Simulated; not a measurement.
```cif
data_aspb3n
_symmetry_space_group_name_H-M 'Pm-3m'
_symmetry_Int_Tables_number 221
_cell_length_a 5.4999
_cell_length_b 5.4999
_cell_length_c 5.4999
_cell_angle_alpha 90.000
_cell_angle_beta 90.000
_cell_angle_gamma 90.000
_cell_volume 166.37
loop_
_atom_site_label
_atom_site_type_symbol
_atom_site_symmetry_multiplicity
_atom_site_Wyckoff_symbol
_atom_site_fract_x
_atom_site_fract_y
_atom_site_fract_z
_atom_site_occupancy
Pb1 Pb 3 c 0.00000 0.50000 0.50000 1
As1 As 1 b 0.50000 0.50000 0.50000 1
N1 N 1 a 0.00000 0.00000 0.00000 1
_calc_subject 'Lattice dynamics of AsPb3N (built on the sites of a database entry of Ca3SbN)'
_calc_method 'DFT r2SCAN, scalar-relativistic, plane waves, PAW'
_calc_program 'unnamed code'
_calc_settings_of_one_run 'cutoff 500 eV, 8×8×8 k-mesh, Methfessel-Paxton occupations, smearing width 0.2 eV, PAW set soft 2'
_calc_cost '1 run, 17 min in all on 4 threads of Arm Neoverse V1, shared host (the runs of this entry)'
_calc_notes 'The structure was built from a prototype and need not be the compound’s stable phase. With no gap, or one that is small against the smearing, the frequencies hang on the k mesh and the smearing, most of all near Kohn anomalies. Spin-orbit coupling is left out, which can matter for the heavy elements here. The starting cell was built on a prototype and not taken from a measurement, so the phase need not exist. These are harmonic frequencies at zero temperature: anharmonic shifts, linewidths and thermal expansion are left out.'
_calc_space_group_within_0p01_a 'Pm-3m'
_calc_volume_per_atom '33.3 Å³'
_calc_electronic_character 'no gap on this mesh'
_calc_highest_optical_mode_at_the_zone_centre_no_lo_to_term '179 cm⁻¹'
_calc_lowest_optical_zone_centre_mode '-200 cm⁻¹'
_calc_imaginary_modes_at_gamma_the_only_wavevector_solved 'yes'
```

[Logs are printed without paths, hosts, clocks, repeated set-up lines and the standing remarks that a program may print on its own settings, such as how far it seeks lower states.]

[Hosts, paths, dates, database ids (printed as entryN), source tags and the programs' standing remarks are cut or masked in the printed files.]
